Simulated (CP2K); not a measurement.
## NEXAFS of methanesulfonic acid from linear-response TDDFT

Wanted: line positions and strengths at the S L₂,₃ edge of methanesulfonic acid.

Main program and level: CP2K 2026.2; linear-response TDDFT with core-valence separation, all-electron GAPW.

### 1. Set-up

Bond lengths: C1–S2 1.778 Å, S2–O3 1.614 Å, S2–O4 1.443 Å, S2–O5 1.445 Å, C1–H6 1.092 Å, C1–H7 1.092 Å, C1–H8 1.092 Å, O3–H9 0.982 Å. Angles: C1–S2–O3 98.0°, C1–S2–O4 109.7°, C1–S2–O5 109.5°, O3–S2–O4 108.2°, O3–S2–O5 105.8°, O4–S2–O5 122.7°, S2–C1–H6 108.9°, S2–C1–H7 108.0°, S2–C1–H8 108.8°, H6–C1–H7 110.1°, H6–C1–H8 110.9°, H7–C1–H8 110.1°, S2–O3–H9 107.8°.

### 2. Relaxing the start structure

The start structure is a rough guess, built from the bonding pattern.

The input, run.inp:

```
&GLOBAL
  PROJECT mol
  RUN_TYPE GEO_OPT
  PRINT_LEVEL LOW
  PREFERRED_DIAG_LIBRARY SCALAPACK
&END GLOBAL
&MOTION
  &GEO_OPT
    OPTIMIZER BFGS
    MAX_ITER 60
    MAX_FORCE 6.0E-4
    MAX_DR 6.0E-3
    RMS_DR 3.0E-3
  &END GEO_OPT
&END MOTION
&FORCE_EVAL
  &DFT
    BASIS_SET_FILE_NAME BASIS_MOLOPT_UZH
    POTENTIAL_FILE_NAME POTENTIAL_UZH
    CHARGE 0
    &MGRID
      CUTOFF 320
      REL_CUTOFF 40
    &END MGRID
    &SCF
      EPS_SCF 1.0E-6
      MAX_SCF 60
    &END SCF
    &XC
      &XC_FUNCTIONAL PBE
      &END XC_FUNCTIONAL
    &END XC
  &END DFT
  &SUBSYS
    &CELL
      ABC 11 11 11
      PERIODIC XYZ
    &END CELL
    &TOPOLOGY
      &CENTER_COORDINATES
      &END CENTER_COORDINATES
    &END TOPOLOGY
    &COORD
      C     1.122000   -0.037600   -0.128000
      S    -0.560000    0.445700    0.184500
      O    -1.289700   -0.763900   -0.596500
      O    -0.850800    1.674500   -0.514600
      O    -0.866500    0.251700    1.583200
      H     1.286400   -1.033300    0.287900
      H     1.777600    0.685500    0.361300
      H     1.295800   -0.031200   -1.205600
      H    -1.914900   -1.191400    0.027900
    &END COORD
    &KIND C
      BASIS_SET TZV2P-MOLOPT-PBE-GTH-q4
      POTENTIAL GTH-PBE-q4
    &END KIND
    &KIND S
      BASIS_SET TZV2P-MOLOPT-PBE-GTH-q6
      POTENTIAL GTH-PBE-q6
    &END KIND
    &KIND O
      BASIS_SET TZV2P-MOLOPT-PBE-GTH-q6
      POTENTIAL GTH-PBE-q6
    &END KIND
    &KIND H
      BASIS_SET TZV2P-MOLOPT-PBE-GTH-q1
      POTENTIAL GTH-PBE-q1
    &END KIND
  &END SUBSYS
&END FORCE_EVAL
```

Started as:

```bash
$ OMP_NUM_THREADS=2 cp2k.psmp -i run.inp -o run.out
```

Numbers of over 12 decimals in the logs are rounded to 6 here.

The log of the run:

```text
 [... set-up and first SCF ...]
    16 DIIS/Diag.  0.29E-05    0.6     0.00000088       -66.3557694786 -6.12E-12
  *** SCF run converged in    16 steps ***
  Electronic density on regular grids:        -32.0000000425       -0.0000000425
  Core density on regular grids:               31.9999999984       -0.0000000016
  Total charge density on r-space grids:       -0.0000000441
  Total charge density g-space grids:          -0.0000000441
  Overlap energy of the core charge distribution:               1.46504e-06
[...]
Total charge density on r-space grids:        0.0000002615
  Total charge density g-space grids:           0.0000002615
  Overlap energy of the core charge distribution:               1.40344e-06
  Self energy of the core charge distribution:               -167.754867
  Core Hamiltonian energy:                                     47.466379
  Hartree energy:                                              70.023470
  Exchange-correlation energy:                                -16.092887
  Total energy:                                               -66.357903
 ENERGY| Total FORCE_EVAL ( QS ) energy [hartree]            -66.357903
```

Wall time 3.1 min (2 threads of Arm Neoverse V2, shared host); peak memory 0.75 GiB; 5.2 min of CPU time.

The optimisation converged. Bond lengths (Å): C1–S2 1.782, S2–O3 1.626, S2–O4 1.438, S2–O5 1.446, C–H 1.095, O–H 0.978.

### 3. S L₂,₃ edge, PBEh(45%), aug-cc-pVDZ

One atom of each bonding pattern is excited: S2 (bonded to C and 3 O).

The input, run.inp:

```
&GLOBAL
  PROJECT mol
  RUN_TYPE ENERGY
  PRINT_LEVEL LOW
  PREFERRED_DIAG_LIBRARY SCALAPACK
&END GLOBAL
&FORCE_EVAL
  &DFT
    BASIS_SET_FILE_NAME EMSL_BASIS_SETS
    POTENTIAL_FILE_NAME POTENTIAL
    AUTO_BASIS RI_XAS MEDIUM
    CHARGE 0
    &MGRID
      CUTOFF 300
      REL_CUTOFF 50
      NGRIDS 5
    &END MGRID
    &QS
      METHOD GAPW
    &END QS
    &POISSON
      PERIODIC NONE
      PSOLVER WAVELET
    &END POISSON
    &SCF
      SCF_GUESS ATOMIC
      EPS_SCF 1.0E-07
      MAX_SCF 60
    &END SCF
    &RELATIVISTIC
      METHOD ZORA
      ZORA_TYPE MP
      TRANSFORMATION ATOM
    &END RELATIVISTIC
    &XC
      &XC_FUNCTIONAL
        &HYB_GGA_XC_PBEH
          _BETA 0.45
        &END HYB_GGA_XC_PBEH
      &END XC_FUNCTIONAL
      &HF
        FRACTION 0.45
        &MEMORY
          MAX_MEMORY 3600
        &END MEMORY
      &END HF
    &END XC
    &XAS_TDP
      &DONOR_STATES
        DEFINE_EXCITED BY_INDEX
        ATOM_LIST 2
        STATE_TYPES 2p
        N_SEARCH 9
        LOCALIZE
      &END DONOR_STATES
      TAMM_DANCOFF T
      N_EXCITED 16
      EXCITATIONS RCS_SINGLET
      EXCITATIONS RCS_TRIPLET
      SOC
      GRID S 150 200
      &KERNEL
        RI_REGION 3
        &XC_FUNCTIONAL
          &HYB_GGA_XC_PBEH
            _BETA 0.45
          &END HYB_GGA_XC_PBEH
        &END XC_FUNCTIONAL
        &EXACT_EXCHANGE
          FRACTION 0.45
        &END EXACT_EXCHANGE
      &END KERNEL
    &END XAS_TDP
    &LOCALIZE
    &END LOCALIZE
  &END DFT
  &SUBSYS
    &CELL
      ABC 12 12 12
      PERIODIC NONE
    &END CELL
    &TOPOLOGY
      &CENTER_COORDINATES
      &END CENTER_COORDINATES
    &END TOPOLOGY
    &COORD
      C     1.113741   -0.039577   -0.101404
      S    -0.578796    0.453008    0.160758
      O    -1.373681   -0.711862   -0.648086
      O    -0.820030    1.677823   -0.553162
      O    -0.912222    0.302480    1.559749
      H     1.278807   -1.016076    0.365647
      H     1.742341    0.723787    0.371774
      H     1.303161   -0.076948   -1.179397
      H    -1.753321   -1.312636    0.024120
    &END COORD
    &KIND C
      BASIS_SET aug-cc-pVDZ
      POTENTIAL ALL
    &END KIND
    &KIND S
      BASIS_SET aug-cc-pVDZ
      POTENTIAL ALL
    &END KIND
    &KIND O
      BASIS_SET aug-cc-pVDZ
      POTENTIAL ALL
    &END KIND
    &KIND H
      BASIS_SET aug-cc-pVDZ
      POTENTIAL ALL
    &END KIND
  &END SUBSYS
&END FORCE_EVAL
```

The log of the run:

```text
[banner, memory and clock lines left out]
 [... set-up lines ...]
 [... banner ...]
 TOTAL NUMBERS AND MAXIMUM NUMBERS
  Total number of            - Atomic kinds:                                   4
                             - Atoms:                                          9
                             - Shell sets:                                    60
                             - Shells:                                        67
                             - Primitive Cartesian functions:                120
                             - Cartesian basis functions:                    165
                             - Spherical basis functions:                    155
  Maximum angular momentum of the orbital basis functions:                     2
 SCF PARAMETERS         Density guess:                                    ATOMIC
                        max_scf:                                              60
                        max_scf_history:                                       0
                        max_diis:                                              4
                        eps_scf:                                        1.00E-07
                        eps_scf_history:                                0.00E+00
                        eps_diis:                                       1.00E-01
                        eps_eigval:                                     1.00E-05
                        level_shift [a.u.]:                             0.000000
                        Mixing method:                           DIRECT_P_MIXING
                        No outer SCF
 Extrapolation method: initial_guess
 Number of electrons:                                                         50
 Number of occupied orbitals:                                                 25
 Number of molecular orbitals:                                                25
 Number of orbital functions:                                                155
 Number of independent orbital functions:                                    155
 SCF WAVEFUNCTION OPTIMIZATION
  Step     Update method      Time    Convergence         Total energy    Change
     1 P_Mix/Diag. 0.40E+00    9.4     0.44256259      -667.2440764360 -6.67E+02
     2 P_Mix/Diag. 0.40E+00    1.7     0.24787403      -666.4867220348  7.57E-01
     3 P_Mix/Diag. 0.40E+00    1.7     0.14873848      -666.1245523296  3.62E-01
     4 P_Mix/Diag. 0.40E+00    1.7     0.08786473      -665.9444777241  1.80E-01
     5 DIIS/Diag.  0.60E-02    1.7     0.05114765      -665.8502884971  9.42E-02
     6 DIIS/Diag.  0.23E-02    1.7     0.00238367      -665.7294507374  1.21E-01
     7 DIIS/Diag.  0.11E-02    1.8     0.00114919      -665.7294631934 -1.25E-05
     8 DIIS/Diag.  0.17E-02    1.8     0.00091520      -665.7294611436  2.05E-06
     9 DIIS/Diag.  0.88E-04    1.8     0.00005184      -665.7294647416 -3.60E-06
    10 DIIS/Diag.  0.73E-04    1.8     0.00002827      -665.7294647519 -1.03E-08
    11 DIIS/Diag.  0.31E-04    1.8     0.00000900      -665.7294647540 -2.13E-09
    12 DIIS/Diag.  0.49E-05    1.8     0.00000202      -665.7294647544 -3.50E-10
    13 DIIS/Diag.  0.29E-05    1.7     0.00000122      -665.7294647544 -1.97E-11
    14 DIIS/Diag.  0.14E-05    1.7     0.00000047      -665.7294647544 -3.41E-12
    15 DIIS/Diag.  0.24E-06    1.7     0.00000011      -665.7294647544 -2.27E-12
    16 DIIS/Diag.  0.20E-06    1.7     0.00000009      -665.7294647544  1.36E-12
  *** SCF run converged in    16 steps ***
  Electronic density on regular grids:        -35.6696974977       14.3303025023
  Core density on regular grids:               50.0000000000       -0.0000000000
  Hard and soft densities (Lebedev):         -150.7134540721     -136.3831520565
  Total Rho_soft + Rho1_hard - Rho1_soft      -49.9999995132
  Total charge density (r-space):               0.0000004868
  Total Rho_soft + Rho0_soft (g-space):         0.0000005808
  Overlap energy of the core charge distribution:               4.49745e-06
  Self energy of the core charge distribution:               -425.428495
  Core Hamiltonian energy:                                   -254.543822
  Hartree energy:                                             122.947775
  Exchange-correlation energy:                                -11.379264
  Hartree-Fock Exchange energy:                               -25.378164
  GAPW| Exc from hard and soft atomic rho1:                   -21.348329
  GAPW| local Eh = 1 center integrals:                        -50.599170
  Total energy:                                              -665.729465
  !===========================================================================!
  !                              XAS TDP                                      !
  !    Starting TDDFPT driven X-rays absorption spectroscopy calculations     !
  !===========================================================================!
  # Create and initialize the XAS_TDP environment
 LOCALIZE| The spread relative to a set of orbitals is computed
 LOCALIZE| Orbitals to be localized: Those with index between          1 and        9
 LOCALIZE| Spread defined by the Berry phase operator
 LOCALIZE| Optimal unitary transformation generated by Jacobi algorithm
  XAS_TDP| Reference calculation: Restricted Closed-Shell Kohn-Sham
  XAS_TDP| Tamm-Dancoff Approximation (TDA): On
  XAS_TDP| Transition Dipole Representation: VELOCITY
  XAS_TDP| EPS_PGF_XAS: 1.0E-05 (= EPS_PGF_ORB)
  XAS_TDP| EPS_FILTER: 1.0E-10
  XAS_TDP| Radial Grid(s) Info: Kind,  na,  nr
                                   S, 150, 200
  XAS_TDP| RI Region's Radius:  3.00 Ang
  XAS_TDP| XC Kernel Functional(s) used for the kernel:
 [... set-up lines ...]
  XAS_TDP| Exact Exchange Kernel: Yes
  EXACT_EXCHANGE| Scale: 0.450
  EXACT_EXCHANGE| Potential : Coulomb
  EXACT_EXCHANGE| EPS_SCREENING: 1.0E-08
  XAS_TDP| Overlap matrix occupation:  1.00
  # Localizing core orbitals for better identification
    Spread Functional     sum_in -w_i ln(|z_in|^2)    sum_in w_i(1-|z_in|^2)
                          sum_in w_i(1-|z_in|^2)/n
    Initial Spread (Berry) :                 1.2729084546        1.2692379905
                                             0.1410264434
    Localization by iterative Jacobi rotation
    Localization  for spin   1 converged in   2139 iterations
    Spread Functional     sum_in -w_i ln(|z_in|^2)    sum_in w_i(1-|z_in|^2)
                          sum_in w_i(1-|z_in|^2)/n
    Total Spread (Berry) :                   1.0646143579        1.0623562806
                                             0.1180395867
  # Diagonalize localized MOs wrt the KS matrix in the subspace of each excited
    atom for better donor state identification.
  # Assign the relevant subset of the    9  lowest energy MOs to excited atoms
                    Associated    Associated        Distance to   MO spread (Ang^2)
  Spin  MO index    atom index     atom kind    MO center (Ang)   -w_i ln(|z_ij|^2)
     1         1             2             S          2.709E-06           3.554E-03
     1         6             2             S          9.468E-04           7.619E-02
     1         7             2             S          7.881E-04           6.803E-02
     1         8             2             S          1.352E-04           6.813E-02
     1         9             2             S          4.203E-04           6.799E-02
  # Integrating the xc kernel on the atomic grids ...
      Excited atom, natoms in RI_REGION:
                 2                    9
  # Computing the RI 3-center Coulomb integrals ...
  # Computing the RI 3-center Exchange integrals for batch    1(/   1) of 1 atoms of kind: S
  # Start of calculations for donor state of type 2p for atom   2 of kind S
    The following localized MO(s) have been associated with the donor state(s)
    based on the overlap with the components of a minimal STO basis:
                                             Spin   MO index     overlap(sum)
                                                1          7          1.68622
                                                1          8          1.48220
                                                1          9          1.45904
    The next best overlap for spin 1 is 0.01339 for MO with index    6
    Mulliken population analysis retricted to the associated MO(s) yields:
                                                  Spin  MO index     charge
                                                     1         7      1.000
                                                     1         8      1.001
                                                     1         9      1.000
    Calculations done:
    First singlet XAS excitation energy (eV):                170.285155
    First triplet XAS excitation energy (eV):                169.736712
    First SOC XAS excitation energy (eV):                    169.436235
  !===========================================================================!
  !     End of TDDFPT driven X-rays absorption spectroscopy calculations      !
  !===========================================================================!
 ENERGY| Total FORCE_EVAL ( QS ) energy [hartree]           -665.729465
```

Wall time 43 s (2 threads); peak memory 1.5 GiB; 72 s of CPU time.

155 basis functions. The leading line of an atom is its first one with 35 % of the strongest within 2.5 eV of its lowest line over the strength cut. The first lines with a strength over 0.0003, states within 0.01 eV together:

| atom | energy (eV) | states | strength, one atom |
| --- | --- | --- | --- |
| S2 (bonded to C and 3 O) | 169.77 | 2 | 0.0040 |
|  | 170.73 | 1 | 0.0010 |
|  | 170.75 | 1 | 0.0015 |
|  | 170.84 | 2 | 0.0007 |
|  | 170.86 | 2 | 0.0005 |
|  | 171.00 | 2 | 0.0027 |
|  | 171.02 | 2 | 0.0026 |

Broadened with Gaussians of full width 0.5 eV, alike atoms added (oscillator strength per eV; rows of zeros left out):

| E (eV) | sum |
| --- | --- |
| 169.25 | 0.001 |
| 169.50 | 0.004 |
| 169.75 | 0.008 |
| 170.00 | 0.004 |
| 170.25 | 0.001 |
| 170.50 | 0.005 |
| 170.75 | 0.020 |
| 171.00 | 0.037 |
| 171.25 | 0.024 |
| 171.50 | 0.008 |
| 171.75 | 0.012 |
| 172.00 | 0.032 |
| 172.25 | 0.043 |
| 172.50 | 0.029 |
| 172.75 | 0.011 |
| 173.00 | 0.009 |
| 173.25 | 0.011 |
| 173.50 | 0.012 |
| 173.75 | 0.007 |
| 174.00 | 0.004 |
| 174.25 | 0.004 |
| 174.50 | 0.005 |
| 174.75 | 0.003 |
| 175.00 | 0.002 |
| 175.25 | 0.002 |
| 175.50 | 0.003 |
| 175.75 | 0.004 |
| 176.00 | 0.003 |
| 176.25 | 0.001 |
| 176.75 | 0.001 |

### 4. GW2X correction, S L₂,₃ edge

Changed: GW2X switched on. The orbitals of the earlier run with this functional and basis are copied in, so most of the SCF is skipped.

run.inp: that of step 3 with these lines changed.

```diff
@@ -25,3 +25,3 @@
     &SCF
-      SCF_GUESS ATOMIC
+      SCF_GUESS RESTART
       EPS_SCF 1.0E-07
@@ -72,2 +72,4 @@
       &END KERNEL
+      &GW2X
+      &END GW2X
     &END XAS_TDP
```

The log of the run:

```text
 [... SCF ...]
 Total energy:                                              -665.729465
 [...]
  # Start of calculations for donor state of type 2p for atom   2 of kind S
    The following localized MO(s) have been associated with the donor state(s)
    based on the overlap with the components of a minimal STO basis:
                                             Spin   MO index     overlap(sum)
                                                1          7          1.68622
                                                1          8          1.48220
                                                1          9          1.45904
    The next best overlap for spin 1 is 0.01339 for MO with index    6
    Mulliken population analysis retricted to the associated MO(s) yields:
                                                  Spin  MO index     charge
                                                     1         7      1.000
                                                     1         8      1.001
                                                     1         9      1.000
    - GW2X correction for donor MO with spin  1 and MO index    7:
                             iteration                convergence (eV)
                                     1                        7.429861
                                     2                        2.564560
                                     3                        0.001736
      Final GW2X shift for this donor MO (eV):   3.237626
    - GW2X correction for donor MO with spin  1 and MO index    8:
                             iteration                convergence (eV)
                                     1                        9.345208
[...]
Final GW2X shift for this donor MO (eV):   3.216541
    - GW2X correction for donor MO with spin  1 and MO index    9:
                             iteration                convergence (eV)
[...]
2                        0.602332
                                     3                        0.002076
      Final GW2X shift for this donor MO (eV):   3.183330
    Calculations done:
    First singlet XAS excitation energy (eV):                173.468679
    First triplet XAS excitation energy (eV):                172.973114
    First SOC XAS excitation energy (eV):                    172.662329
    Ionization potentials for XPS (GW2X + SOC):              178.251597
                                                             177.101311
                                                             177.018158
  !===========================================================================!
  !     End of TDDFPT driven X-rays absorption spectroscopy calculations      !
  !===========================================================================!
 ENERGY| Total FORCE_EVAL ( QS ) energy [hartree]           -664.019627
```

The job ended after 18 s (2 threads; peak memory 1.5 GiB; 29 s of CPU time).

The closing ENERGY line (-664.020 Ha) differs from the SCF total energy (-665.729 Ha); it is printed after the GW2X step and isn't used here.

The lowest line over the strength cut lies at 172.97 eV, against 169.77 eV (PBEh(45%), aug-cc-pVDZ).

Core ionisation energies at this level: S2 177.02/177.10/178.25 eV; the 2p½ level lies 1.19 eV above the 2p3/2 pair.

[end of part 1 of 2]

[Banner, clock and machine lines of the logs are left out without a mark of their own.]

[Logs are printed without paths, hosts, clocks, repeated set-up lines and the standing remarks that a program may print on its own settings, such as how far it seeks lower states.]

[Hosts, paths, dates, database ids (printed as entryN), source tags and the programs' standing remarks are cut or masked in the printed files.]
